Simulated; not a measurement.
# A thicker film of BaZrO3 (001), BaO faces from four thinner ones

In a field along its normal an insulating film takes a dipole p. Written as a length, p/(ε₀AE), it should grow by 1 − 1/ε for each ångström added.

Set-up. Plane waves with PAW datasets (the program's set soft_2), PBEsol; perovskite films relaxed at a bulk in-plane lattice constant near the measured one, then held in weak fields of both signs with a dipole correction (A is the cell's area, E the outer field).

```tsv
run	distance between the outer atoms (Å)	p/(ε₀AE) (Å)
2 units	8.333	9.006
3 units	12.511	12.304
4 units	16.688	15.628
5 units	20.864	18.957
6 units	25.041	?
```

Q: Estimate the withheld value from the rows shown.

A least-squares line through the 4 rows shown has slope 0.7943 and intercept 2.3778; no row lies more than 0.011 Å off it. That slope means ε = 1/(1 − 0.7943) = 4.86. At 25.041 it gives 0.7943 × 25.041 + 2.3778 = 22.268 Å, beyond the rows fitted. Rounding and scatter of the rows alone allow about ±0.019 Å there.

The run itself gives 22.288 Å: a miss of +0.020 Å, or 0.1 % of the value. The length is met to within 1 %, though ε is more sensitive than the length: the two thickest films give ε = 4.94.

Caveats: This is the electronic response alone. A unit is one step of the cut along the normal (a plane, a pair of planes or a cell), and the layers relax along it, away from their bulk spacing where the functional's lattice constant differs from the one held.

Measured cost of this study's runs, whether or not they are used above (PBEsol, k-mesh 6×6×1, cutoff 420 eV), all on 4 threads of Arm Neoverse V2, shared host:

| run | formula | atoms | runs | wall time |
| --- | --- | --- | --- | --- |
| relaxation of atoms | Ba3Zr2O7 | 12 | 3 | 33 to 38 s each |
| SCF | Ba3Zr2O7 | 12 | 3 | 9.4 to 12 s each |
| relaxation of atoms | Ba4Zr3O10 | 17 | 1 | 63 s |
| SCF | Ba4Zr3O10 | 17 | 3 | 18 to 21 s each |
| relaxation of atoms | Ba5Zr4O13 | 22 | 3 | 1.9 min each |
| SCF | Ba5Zr4O13 | 22 | 3 | 29 to 36 s each |
| relaxation of atoms | Ba6Zr5O16 | 27 | 3 | 2.9 to 3 min each |
| SCF | Ba6Zr5O16 | 27 | 3 | 46 to 55 s each |
| relaxation of atoms | Ba7Zr6O19 | 32 | 1 | 3.6 min |
| SCF and DOS | Ba7Zr6O19 | 32 | 1 | 61 s |
| SCF | Ba7Zr6O19 | 32 | 2 | 72 to 74 s each |

[Logs are printed without paths, hosts, clocks, repeated set-up lines and the standing remarks that a program may print on its own settings, such as how far it seeks lower states.]
